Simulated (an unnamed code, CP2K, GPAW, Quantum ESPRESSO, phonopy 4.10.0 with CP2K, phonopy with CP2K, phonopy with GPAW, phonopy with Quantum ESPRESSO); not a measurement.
# BaGeTe3 (Pm-3m): frozen phonons in the unit cell, part 3 of 3

Is this structure of BaGeTe3 (Pm-3m) stable at the zone centre, and do the programs agree?

Quantum ESPRESSO 7.5; DFT LDA, scalar-relativistic, plane waves, PseudoDojo norm-conserving pseudopotentials (first level; the others are named where they enter).

So far, highest optical zone-centre mode (no LO-TO term) (cm⁻¹): step 5 (from forces to phonons, Quantum ESPRESSO LDA (own cell)) 151; step 7 (force constants by phonopy, GPAW LDA) 148.

The structure was built from a prototype and need not be the compound's stable phase.

## Step 11: Force constants by phonopy, CP2K GFN1-xTB

Level of this step: GFN1-xTB tight binding, periodic (phonopy 4.10.0 with CP2K).

Input file phonons.py:

```python
import numpy as np
import phonopy

ph = phonopy.load('phonopy_disp.yaml', produce_fc=False, is_nac=False)
f = np.load('forces.npy')
ph.forces = f - f.mean(axis=1, keepdims=True)
ph.produce_force_constants()
ph.symmetrize_force_constants()
ph.run_qpoints([[0, 0, 0]])
print('THz', np.round(ph.qpoints.frequencies[0], 3))
ph.set_irreps([0, 0, 0], degeneracy_tolerance=0.05)
ph.show_irreps()
```

Command:

```sh
python phonons.py
```

What it wrote:

```text
THz [-3.731 -3.731 -3.731 -1.449 -1.449 -1.449 -0.444 -0.444 -0.444 -0.
 -0.     0.     3.62   3.62   3.62 ]

-------------------------------
  Irreducible representations
-------------------------------
q-point: [0. 0. 0.]
Point group: m-3m
Point group at q-point: m-3m

Original rotation matrices:

     1         2         3         4         5         6
 --------  --------  --------  --------  --------  --------
  1  0  0  -1  0  0   0 -1  0   0  1  0  -1  0  0   1  0  0
  0  1  0   0 -1  0   1  0  0  -1  0  0   0 -1  0   0  1  0
  0  0  1   0  0 -1   0  0  1   0  0 -1   0  0  1   0  0 -1

     7         8         9        10        11        12
 --------  --------  --------  --------  --------  --------
[...]
13        14        15        16        17        18
 --------  --------  --------  --------  --------  --------
[...]
37        38        39        40        41        42
[...]
43        44        45        46        47        48
[...]
Transformation matrix:

 1.000  0.000  0.000
 0.000  1.000  0.000
[...]
C2        sgd       C3        S6        C4        S4
[...]
C3        S6        C2        sgd       C3        S6
[...]
C4        S4        C3        S6        C4        S4
[...]
C3        S6        C2        sgd       C3        S6
 --------  --------  --------  --------  --------  --------
[...]
C2        sgd       C3        S6        C4        S4
 --------  --------  --------  --------  --------  --------
[...]
0  0 -1   0  0  1   0  0 -1   0  0  1   0  0 -1   0  0  1
  0 -1  0   0  1  0  -1  0  0   1  0  0   0  1  0   0 -1  0

Character table:

  1 (  -3.731): T1u
    ( 3,   0.0) ( 3, 180.0) ( 1,   0.0) ( 1, 180.0) ( 1, 180.0) ( 1,   0.0)
    ( 1,   0.0) ( 1, 180.0) ( 1, 180.0) ( 1,   0.0) ( 1, 180.0) ( 1,   0.0)
    ( 1, 180.0) ( 1,   0.0) ( 1, 180.0) ( 1,   0.0) ( 0,   0.0) ( 0,   0.0)
[...]
4 (  -1.449): T1u
[...]
7 (  -0.444): T2u
[...]
10 (  -0.000): T1u
[...]
13 (   3.620): T1u
[...]
( 0,   0.0) ( 0,   0.0) ( 1, 180.0) ( 1,   0.0) ( 0,   0.0) ( 0,   0.0)
    ( 1, 180.0) ( 1,   0.0) ( 0,   0.0) ( 0,   0.0) ( 1,   0.0) ( 1, 180.0)
```

Numbers from this step:

```
highest optical zone-centre mode (no LO-TO term) : 120.8 cm⁻¹
lowest optical zone-centre mode                  : -124.5 cm⁻¹
```

No LO-TO term; unit eigenvectors of the mass-weighted matrix. The modes at Γ (shares of kinetic energy by element, %) (negative means imaginary):

```
mode  frequency (cm⁻¹)  symmetry  Ba %  Ge %  Te %
   1            -124.5       T1u    42    55     3
   2            -124.5       T1u    42    55     3
   3            -124.5       T1u    42    55     3
   4             -48.3       T1u    34    23    43
   5             -48.3       T1u    34    23    43
   6             -48.3       T1u    34    23    43
   7             -14.8       T2u     0     0   100
   8             -14.8       T2u     0     0   100
   9             -14.8       T2u     0     0   100
  10               0.0       T1u    23    12    65
  11               0.0       T1u    23    12    65
  12               0.0       T1u    23    12    65
  13             120.8       T1u     1    10    89
  14             120.8       T1u     1    10    89
  15             120.8       T1u     1    10    89
```

Displacements in mode 2 (-124.5 cm⁻¹), the largest set to 1:
```
Ba1  0.00 -0.63 -0.18
Ge2  0.00  1.00  0.28
Te3  0.00 -0.03  0.05
Te4  0.00  0.17 -0.01
Te5  0.00 -0.03 -0.01
```

Displacements in mode 9 (-14.8 cm⁻¹), the largest set to 1:
```
Ba1  0.00  0.00  0.00
Ge2  0.00  0.00  0.00
Te3 -0.05  1.00  0.00
Te4  0.05  0.00 -0.27
Te5  0.00 -1.00  0.27
```

The highest optical mode goes from 151 cm⁻¹ in the first level to 121 cm⁻¹ in the same cell, which was relaxed with LDA and not with GFN1-xTB.

## Step 12: The two compared: Quantum ESPRESSO LDA PseudoDojo 70 (own cell) and CP2K GFN1-xTB

Numbers from this step:

| Quantity | Value |
| --- | --- |
| root-mean-square difference | 66.46 cm⁻¹ |
| largest difference | 91.74 cm⁻¹ |

Optical modes, paired by symmetry label. Frequencies side by side, by row:

```
q (reciprocal lattice)  mode  Quantum ESPRESSO LDA PseudoDojo 70 (own cell) (cm⁻¹)  CP2K GFN1-xTB (cm⁻¹)
                 0 0 0     1                                                 -43.2                -124.5
                 0 0 0     2                                                 -43.2                -124.5
                 0 0 0     3                                                 -43.2                -124.5
                 0 0 0     7                                                 26.65                -14.81
                 0 0 0     8                                                 26.65                -14.81
                 0 0 0     9                                                 26.65                -14.81
                 0 0 0    10                                                  43.4                -48.34
                 0 0 0    11                                                  43.4                -48.34
                 0 0 0    12                                                  43.4                -48.34
                 0 0 0    13                                                 151.2                 120.8
                 0 0 0    14                                                 151.2                 120.8
                 0 0 0    15                                                 151.2                 120.8
```

The largest difference on the solved modes is 91.7 cm⁻¹, 61 % of the first level's highest frequency, on a mode that goes from 43 to 48i cm⁻¹.

## Step 13: All levels side by side

Results are set side by side.

Optical modes at the zone centre, no LO-TO term. Levels:

```
                                        level  volume (Å³/atom)  highest (cm⁻¹)  median (cm⁻¹)  lowest optical (cm⁻¹)  imaginary modes
Quantum ESPRESSO LDA PseudoDojo 70 (own cell)             31.89           151.2             35                  -43.2                3
                                 GPAW LDA 600             31.89           148.4           35.4                  -43.2                3
                                CP2K GFN1-xTB             31.89           120.8          -31.6                 -124.5                9
```

The highest mode spans 120.8 to 151.2 cm⁻¹ over the rows.

## Step 14: What came out

```
space group after relaxation                                                   : Pm-3m
highest and lowest optical mode, Quantum ESPRESSO LDA PseudoDojo 70 (own cell) : 151 and -43 cm⁻¹
highest and lowest optical mode, GPAW LDA 600                                  : 148 and -43 cm⁻¹
highest and lowest optical mode, CP2K GFN1-xTB                                 : 121 and -124 cm⁻¹
highest optical zone-centre mode (no LO-TO term) (first level)                 : 151.2 cm⁻¹
```

In words: With Quantum ESPRESSO LDA the optical modes of BaGeTe3 at the zone centre run from 43i to 151 cm⁻¹, so the structure is a saddle point at this level. In the first level's cell, GPAW LDA 600 misses Quantum ESPRESSO LDA PseudoDojo 70 by 0.95 %, and CP2K GFN1-xTB, the farthest, misses it by 44 % of its highest frequency (root mean square). GPAW LDA 600 and CP2K GFN1-xTB stand 44 % apart by the same measure. Imaginary modes count as negative numbers here; near zero a small change of the force constants moves a frequency far, so these shares overstate differences in soft modes and another measure could rank the levels otherwise. Where modes are paired by rank, a crossing of modes can hide larger changes than these shares show. No phonons were obtained from GPAW LDA dzp. Every level has imaginary modes at the zone centre, so this structure is a saddle point. Fitted and semiempirical models are trusted only near the systems that they were fitted to. These are harmonic frequencies at zero temperature: anharmonic shifts and linewidths and thermal expansion are left out. Spin-orbit coupling is left out, which can matter for the heavy elements here. The functional closes or nearly closes the gap here, so the crystal was run with smearing as for a metal, whatever it is in nature. The unnamed code's run uses PAW files made for PBE under another functional. The structure is a hypothetical one, built on a prototype. The electrons are smeared by 0.0999611 and 0.1 eV in the forces, which acts like an electron temperature; in a metal or semimetal, modes can move by several per cent with it and with the k mesh.

Measured cost (BaGeTe3, 5 atoms), on shared hosts:

| program | run | level | k-mesh | cutoff | supercell | hardware | wall time |
| --- | --- | --- | --- | --- | --- | --- | --- |
| unnamed code | SCF | LDA | 4×4×4 | 420 eV | – | 4 threads of Arm Neoverse V1 | 2.7 s |

[Host names and launcher messages were left out of these logs when they were recorded.]

[Logs are printed without paths, hosts, clocks, repeated set-up lines and the standing remarks that a program may print on its own settings, such as how far it seeks lower states.]

[Hosts, paths, dates, database ids (printed as entryN), source tags and the programs' standing remarks are cut or masked in the printed files.]
